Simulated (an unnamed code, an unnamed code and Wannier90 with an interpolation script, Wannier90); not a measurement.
# Settings in Wannier-interpolated G0W0: SnO2 (Cassiterite), part 2 of 3

Aim: vary the Wannier model and the GW settings for SnO2 (Cassiterite) and see what the interpolated bands lose.

Wannier90 4.0.3; maximally localised Wannier functions from the overlaps of LDA states (plane waves, PAW). Known limits of the many-body steps: not at the basis limit; no spin-orbit coupling; coarse k mesh.

So far. Step 3 (Wannier model on 8×8×12, by Wannier90): Near the gap the model misses directly solved bands by 0.7 meV r.m.s. and by 8 meV at most in the window tested. This tests the starting bands, not the corrections carried with them.

## Step 4: Wannier model on 8×8×12, by the program's own minimiser

This step: maximally localised Wannier functions, LDA, plane waves, PAW.

The input, input.yaml:

```yaml
crystal:
  lattice:
    - [4.738, 0.0, 0.0]
    - [0.0, 4.738, 0.0]
    - [0.0, 0.0, 3.1865]
  atoms:
    - { symbol: Sn, position: [0.0, 0.0, 0.0] }
    - { symbol: Sn, position: [0.5, 0.5, 0.5] }
    - { symbol: O, position: [0.3071, 0.3071, 0.0] }
    - { symbol: O, position: [0.1929, 0.8071, 0.5] }
    - { symbol: O, position: [0.6929, 0.6929, 0.0] }
    - { symbol: O, position: [0.8071, 0.1929, 0.5] }
kpoints:
  mp_grid: { grid: [4, 4, 6] }
hamiltonian:
  xc: lda
scf:
  occupations: { method: fixed }
  n_extra_bands: 38
output:
  wannier:
    kmesh: [8, 8, 12]
    projections:
      - { species: O, l: p, shell: 2 }
      - { species: Sn, l: s, shell: 5 }
      - { species: Sn, l: p, shell: 5 }
    minimise: true
    write_hr: true
    seedname: w
    conv_tol: 1.0e-06
    max_iter: 20000
    stability_check: false
    disentanglement:
      window: [0.73, 24.63]
      frozen_window: [0.73, 14.29]
      conv_tol: 1.0e-08
```

On the command line:

```console
> dft run input.yaml --threads 8 --pin off --max-ram 18432MiB --backend cpu --events-out ev --progress --plain --runs-dir out
```

Numbers of over 12 decimals in the logs are rounded to 6 here.

Log:

```text
scf.n_extra_bands = 38 over 26 filled bands (N_el = 52.0): the run solves 64 bands
Engine: dft, aarch64-unknown-linux-gnu
Pseudopotentials: kind: paw
Pseudopotential: Sn, paw, valence charge 14, recommended cutoff 420 eV (normal), Sn.paw
Pseudopotential: O, paw, valence charge 6, recommended cutoff 420 eV (normal), O.paw
Functional definition: SPW92
  exchange = slater_x
  correlation = pw_c
Crystal: 6 atoms, lattice volume = 71.533 Å³
Basis set: ecut = 420 eV, 1411 PW (Γ)
Bands: 64, of which v1, the nominal top of the filled ones, is band 26 counted from 1 (25 counted from 0)
Symmetry: 16 space group operations
Space group: P42/mnm (ITA 136), of the structure as read, at distance tolerance 4.2e-5 Å
k-points: 24 of 96
Non-local potential: Sn, projectors of the file, l = 0: 2, l = 1: 2, l = 2: 2, l = 3: 2
Non-local potential: O, projectors of the file, l = 0: 2, l = 1: 2, l = 2: 1
PAW form: soft (Blöchl's): semilocal exchange-correlation on the pseudo side does not see the compensation charge
PAW frozen core: Sn, regenerated for the run's functional, and the local potential with it (the file was generated under x = pbe(κ = 0.804, μ = 0.219515), c = pbe(β = 0.066725))
PAW frozen core: O, regenerated for the run's functional, and the local potential with it (the file was generated under x = pbe(κ = 0.804, μ = 0.219515), c = pbe(β = 0.066725))
PAW one-centre angular grid: Sn, 590 points (default); XC on 64 Gauss nodes
PAW one-centre angular grid: O, 110 points (default); XC on 64 Gauss nodes
Initial density: superposition of atomic densities (neutral atoms: chi_scale 0, normalization atom), corrected by the library's trained network
[...]
SCF 1 converged in 7 iterations: F = -13980.357556 eV  dr2 = 1.88e-10
[...]
NSCF: frozen V_eff on 109 k-points
the Wannier pass solved 109 of the 768 points of its mesh, and has the states at the others by symmetry: states obtained by the crystal's operations at points that were solved too leave a residual of 4.53e-13 eV (read by the count's bands and the next), within 6.67e-6 eV
SCF converged after 7 iterations
Free energy (F): -13980.357556 eV
Harris-Foulkes:  -13980.357556 eV  (|F-HF|=1.76e-10)
Internal energy: -13980.357556 eV  (E = F + TS)
E sigma→0 (E₀):  -13980.357556 eV
Fermi energy:    9.160023 eV
--- Per-component energies (eV) ---
  E_band       = -131.425216
  E_kinetic    = 1081.121093
  E_local      = -2867.988745  (includes V_loc(G=0)·N_el)
  E_nonlocal   = 150.981704
  E_hartree    = 1481.730173
  E_xc         = -1041.950939
  E_vxc        = -564.363215  (∫ρ·V_xc dr)
  E_paw        = -8602.646732  (= ΣΔE_a)
  E_vpaw       = -894.646665  (= ΣTr[D̂ρ^β])
  E_aug_tail   = 0.010187  (compensation charges beyond the density's cutoff)
  E_ewald      = -4182.851779
  E_core_change = 1.237482  (= ΣΔE_core)
  E_smearing   = -0.000000  (= −TS)
  E_closure    = 0.000000  (closes the sum)
  Σ components = -13980.357556   (vs F -13980.357556, Δ=0.00e0)
--- Band table (eV; the first three rows and the last of 24) ---
  k-point 0: bands = [... 22 lower, 7.9024, 8.3623, 8.3623, 9.1600, 10.2936, 15.0668, 15.2710, 15.2710, ... 34 higher]
  k-point 1: bands = [... 22 lower, 6.9619, 8.3848, 8.3848, 8.9234, 11.7932, 15.5786, 16.3620, 16.3620, ... 34 higher]
  k-point 2: bands = [... 22 lower, 6.6883, 8.1501, 8.1501, 8.2876, 13.8184, 15.8894, 17.7307, 18.3355, ... 34 higher]
  k-point 23: bands = [... 22 lower, 8.1646, 8.1646, 8.3144, 8.3144, 13.8709, 13.8709, 17.7628, 17.7628, ... 34 higher]
Wannier search: line search 1 of at most 20000: gauge-dependent spread (as the search counts it) 6.1135162 Å², largest recent change 3.9e-1 Å² against conv_tol 1.0e-6 Å², 0 stops escaped
```

Wall time 17 s (8 threads of Arm Neoverse V1, shared host); peak memory 1.6 GiB; 89 s of CPU time.

Reading the cycles: dr2 is the Hartree energy of the density residual (eV), the measure of convergence; HF is the Harris–Foulkes estimate of the energy, which meets the free energy F at convergence.

This step gave:

| Item | Value |
| --- | --- |
| gauge-invariant spread | 22.58 Å² |
| diagonal spread | 8.50e-4 Å² |
| off-diagonal spread | 5.758 Å² |
| total spread | 28.34 Å² |
| least projectability | 0.3117 |
| localisation steps | 55 |
| disentanglement steps | 264 |
| r.m.s. interpolation error | 4.96e-4 eV |
| r.m.s. error near the gap | 7.11e-4 eV |

Near the gap the model misses directly solved bands by 0.7 meV r.m.s. and by 8 meV at most in the window tested. This tests the starting bands, not the corrections carried with them.

Frozen up to 5.13 eV; above it the model need not follow the bands. The electronic bands at the labelled points (eV, zero at the valence-band top; v1 is the highest filled band, c1 the lowest empty one):

```csv
point,v4,v3,v2,v1,c1,c2,c3,c4
Γ,-1.26,-0.80,-0.80,0.00,1.13,6.11,6.11,6.42
halfway,-1.24,-1.22,-0.76,-0.30,2.43,5.59,6.45,6.66
X,-1.22,-1.22,-0.65,-0.65,4.28,4.28,6.94,6.94
halfway,-1.28,-1.28,-0.79,-0.79,4.47,4.47,7.13,7.13
M,-1.34,-1.34,-0.91,-0.91,4.65,4.65,7.33,7.33
halfway,-1.30,-1.22,-0.85,-0.49,3.20,5.27,6.78,6.84
Γ,-1.26,-0.80,-0.80,0.00,1.13,6.11,6.11,6.42
halfway,-2.57,-0.86,-0.86,-0.52,3.70,6.72,8.20,8.20
Z,-1.70,-1.70,-1.28,-1.28,6.16,6.16,10.32,10.32
halfway,-1.46,-1.46,-1.15,-1.15,6.28,6.28,8.80,8.80
R,-1.13,-1.13,-0.72,-0.72,6.49,6.49,7.85,7.85
halfway,-1.05,-1.05,-1.00,-1.00,5.37,5.37,8.59,8.59
A,-1.00,-1.00,-0.85,-0.85,4.71,4.71,8.60,8.60
halfway,-1.30,-1.28,-1.06,-1.02,5.61,6.15,7.90,10.00
Z,-1.70,-1.70,-1.28,-1.28,6.16,6.16,10.32,10.32
jump to X,-1.22,-1.22,-0.65,-0.65,4.28,4.28,6.94,6.94
halfway,-1.31,-1.31,-0.85,-0.85,5.42,5.42,8.63,8.63
R,-1.13,-1.13,-0.72,-0.72,6.49,6.49,7.85,7.85
jump to M,-1.34,-1.34,-0.91,-0.91,4.65,4.65,7.33,7.33
halfway,-0.89,-0.89,-0.88,-0.88,4.98,4.98,8.64,8.64
A,-1.00,-1.00,-0.85,-0.85,4.71,4.71,8.60,8.60
```

The same for Kohn-Sham, solved directly:

```csv
point,v4,v3,v2,v1,c1,c2,c3,c4
Γ,-1.26,-0.80,-0.80,0.00,1.13,5.91,6.11,6.11
X,-1.22,-1.22,-0.65,-0.65,4.28,4.28,6.83,6.83
M,-1.34,-1.34,-0.91,-0.91,4.65,4.65,7.30,7.30
Γ,-1.26,-0.80,-0.80,0.00,1.13,5.91,6.11,6.11
Z,-1.70,-1.70,-1.28,-1.28,6.02,6.02,9.52,9.52
R,-1.13,-1.13,-0.72,-0.72,6.29,6.29,7.85,7.85
A,-1.00,-1.00,-0.85,-0.85,4.71,4.71,8.60,8.60
Z,-1.70,-1.70,-1.28,-1.28,6.02,6.02,9.52,9.52
X,-1.22,-1.22,-0.65,-0.65,4.28,4.28,6.83,6.83
R,-1.13,-1.13,-0.72,-0.72,6.29,6.29,7.85,7.85
M,-1.34,-1.34,-0.91,-0.91,4.65,4.65,7.30,7.30
A,-1.00,-1.00,-0.85,-0.85,4.71,4.71,8.60,8.60
```

## Step 5: Wannier model on 4×4×6, by Wannier90

This step: maximally localised Wannier functions from the overlaps of LDA states (plane waves, PAW).

The input, w.win:

```
num_iter = 1200
conv_tol = 1.0e-8
conv_window = 5
dis_num_iter = 4000
dis_conv_tol = 1.0e-8
dis_mix_ratio = 0.7
write_hr = true
use_ws_distance = false
num_print_cycles = 50
! dft wannier90 interface
! projections by site (counted from 0) and shell: 2 2P, 3 2P, 4 2P, 5 2P, 0 5S, 1 5S, 0 5P, 1 5P
! states of the run's bands (counted from 1): 1-40
num_bands = 40
num_wann  = 20
dis_win_min = 0.73
dis_win_max = 24.63
dis_froz_min = 0.73
dis_froz_max = 14.29
guiding_centres = true

begin unit_cell_cart
Ang
                    4.738                      0.0                      0.0
                      0.0                    4.738                      0.0
                      0.0                      0.0                   3.1865
end unit_cell_cart

begin atoms_frac
Sn                       0.0                      0.0                      0.0
Sn                       0.5                      0.5                      0.5
O                     0.3071                   0.3071                      0.0
O                     0.1929                   0.8071                      0.5
O                     0.6929                   0.6929                      0.0
O                     0.8071                   0.1929                      0.5
end atoms_frac

mp_grid = 4 4 6

[... the mesh's points ...]
```

On the command line:

```console
> OMP_NUM_THREADS=1 mpirun -n 8 wannier90.x w > wannier90.x.log
```

Log:

```text
[banner, memory and clock lines left out]
TEM
                                    ------

                              Lattice Vectors (Ang)
                    a_1     4.738000   0.000000   0.000000
                    a_2     0.000000   4.738000   0.000000
                    a_3     0.000000   0.000000   3.186500

                   Unit Cell Volume:      71.53260  (Ang^3)

                        Reciprocal-Space Vectors (Ang^-1)
                    b_1     1.326126   0.000000   0.000000
                    b_2     0.000000   1.326126   0.000000
                    b_3     0.000000   0.000000   1.971814

 *----------------------------------------------------------------------------*
 |   Site       Fractional Coordinate          Cartesian Coordinate (Ang)     |
 +----------------------------------------------------------------------------+
 | sn   1   0.00000   0.00000   0.00000   |    0.00000   0.00000   0.00000    |
 | sn   2   0.50000   0.50000   0.50000   |    2.36900   2.36900   1.59325    |
 | o    1   0.30710   0.30710   0.00000   |    1.45504   1.45504   0.00000    |
 | o    2   0.19290   0.80710   0.50000   |    0.91396   3.82404   1.59325    |
 | o    3   0.69290   0.69290   0.00000   |    3.28296   3.28296   0.00000    |
 | o    4   0.80710   0.19290   0.50000   |    3.82404   0.91396   1.59325    |
 *----------------------------------------------------------------------------*
                                ------------
                                K-POINT GRID
                                ------------

             Grid size =  4 x  4 x  6      Total points =   96

 *---------------------------------- MAIN ------------------------------------*
 |  Number of Wannier Functions               :                20             |
[...]
Sum of centres and spreads ( 37.904000, 37.904000, 15.932500 )    27.07991345

      1    -0.475E+00     0.5563088999       27.0799134461       0.29  <-- CONV
        O_D=      0.0013759 O_OD=      5.7012302 O_TOT=     27.0799134 <-- SPRD
 Delta: O_D=  0.2653698E-03 O_OD= -0.4755254E+00 O_TOT= -0.4752600E+00 <-- DLTA

             <<<     Delta < 1.000E-08  over  5 iterations     >>>
             <<< Wannierisation convergence criteria satisfied >>>

 Final State
[...]
WF centre and spread   19  (  2.369000,  2.369000,  1.593250 )     2.43659703
  WF centre and spread   20  (  2.369000,  2.369000,  1.593250 )     2.43659703
  Sum of centres and spreads ( 37.904000, 37.904000, 15.932500 )    26.92716583

         Spreads (Ang^2)       Omega I      =    21.377307352
        ================       Omega D      =     0.000880521
                               Omega OD     =     5.548977951
    Final Spread (Ang^2)       Omega Total  =    26.927165825

 Writing checkpoint file w.chk... done

 *---------------------------------------------------------------------------*
 |                               PLOTTING                                    |
 *---------------------------------------------------------------------------*

 All done: wannier90 exiting
```

This step gave:

```yaml
gauge_invariant_spread: 21.38 Å²
diagonal_spread: 8.81e-4 Å²
off_diagonal_spread: 5.549 Å²
total_spread: 26.93 Å²
disentanglement_steps: 89
r_m_s_interpolation_error: 0.002610 eV
r_m_s_error_near_the_gap: 0.003693 eV
```

Near the gap the model misses directly solved bands by 3.7 meV r.m.s. and by 46 meV at most in the window tested. This tests the starting bands, not the corrections carried with them.

Frozen up to 5.13 eV; above it the model need not follow the bands. The electronic bands at the labelled points (eV, zero at the valence-band top; v1 is the highest filled band, c1 the lowest empty one):

```csv
point,v4,v3,v2,v1,c1,c2,c3,c4
Γ,-1.26,-0.80,-0.80,0.00,1.13,6.11,6.11,6.52
halfway,-1.24,-1.22,-0.76,-0.30,2.43,5.67,6.46,6.68
X,-1.22,-1.22,-0.65,-0.65,4.28,4.28,6.96,6.96
halfway,-1.28,-1.28,-0.79,-0.79,4.47,4.47,7.14,7.14
M,-1.34,-1.34,-0.91,-0.91,4.65,4.65,7.33,7.33
halfway,-1.30,-1.22,-0.85,-0.49,3.20,5.36,6.79,6.84
Γ,-1.26,-0.80,-0.80,0.00,1.13,6.11,6.11,6.52
halfway,-2.56,-0.86,-0.86,-0.52,3.70,6.72,8.28,8.28
Z,-1.70,-1.70,-1.28,-1.28,6.17,6.17,10.53,10.53
halfway,-1.46,-1.46,-1.15,-1.15,6.28,6.28,8.86,8.86
R,-1.13,-1.13,-0.72,-0.72,6.51,6.51,7.85,7.85
halfway,-1.05,-1.05,-1.00,-1.00,5.42,5.42,8.59,8.59
A,-1.00,-1.00,-0.85,-0.85,4.71,4.71,8.60,8.60
halfway,-1.30,-1.28,-1.06,-1.02,5.63,6.19,7.92,10.01
Z,-1.70,-1.70,-1.28,-1.28,6.17,6.17,10.53,10.53
jump to X,-1.22,-1.22,-0.65,-0.65,4.28,4.28,6.96,6.96
halfway,-1.31,-1.31,-0.85,-0.85,5.42,5.42,8.62,8.62
R,-1.13,-1.13,-0.72,-0.72,6.51,6.51,7.85,7.85
jump to M,-1.34,-1.34,-0.91,-0.91,4.65,4.65,7.33,7.33
halfway,-0.89,-0.89,-0.88,-0.88,4.97,4.97,8.65,8.65
A,-1.00,-1.00,-0.85,-0.85,4.71,4.71,8.60,8.60
```

The same for Kohn-Sham, solved directly:

(Unchanged from step 4.)

## Step 6: G0W0: 4×4×6 mesh, 298 empty bands, screening to 150 eV

G0W0 replaces the xc potential by the self-energy, built once from these orbitals. Only a window of levels is corrected, while the sums run over the empty bands that the input names.

This step: G0W0 on LDA, plane waves, PAW.

input.yaml, the sections that differ from step 4:

```yaml
scf:
  occupations: { method: fixed }
gw:
  n_empty_bands: 298
  ecut_chi: 150.0
  qp_bands: [v12, c2]
  screening: { model: contour_deformation }
# crystal, kpoints, hamiltonian: as in step 4
# output: removed
```

On the command line:

```console
> dft run input.yaml --threads 8 --pin off --max-ram 18432MiB --backend cpu --events-out ev --progress --plain --runs-dir out
```

Log:

```text
[...]
Crystal: 6 atoms, lattice volume = 71.533 Å³
Basis set: ecut = 420 eV, 1411 PW (Γ)
Bands: 32, of which v1, the nominal top of the filled ones, is band 26 counted from 1 (25 counted from 0)
Symmetry: 16 space group operations
[...]
k-points: 24 of 96
[...]
0    22      7.9025   -26.7973     4.1332   -22.0415  0.7574     7.2731     7.2799  root
[...]
23    25      8.3144   -26.5326     5.3067   -20.4081  0.7416     7.4819     7.4966  root
    23    26      8.3144   -26.5326     5.3067   -20.4081  0.7416     7.4819     7.4966  root
    23    27     13.8710   -13.4775    -4.4586   -19.2498  0.8075    15.2093    15.1845  root
    23    28     13.8710   -13.4775    -4.4586   -19.2498  0.8075    15.2093    15.1845  root
[key lines of the parts left out:]
SCF converged after 6 iterations
Free energy (F): -13980.357556 eV
Fermi energy:    9.160013 eV
```

The job ended after 5.9 min (8 threads; peak memory 1.6 GiB).

The G0W0 gap on the mesh is 2.793 eV.

[end of part 2 of 3]

[Paths, hosts, dates, memory and timing lines, banners, echoed tables and standing remarks are left out of the program output.]

[Logs are printed without paths, hosts, clocks, repeated set-up lines and the standing remarks that a program may print on its own settings, such as how far it seeks lower states.]

[Runs of the session that timed out or met a known fault of the program may be left out.]

[Hosts, paths, dates, database ids (printed as entryN), source tags and the programs' standing remarks are cut or masked in the printed files.]
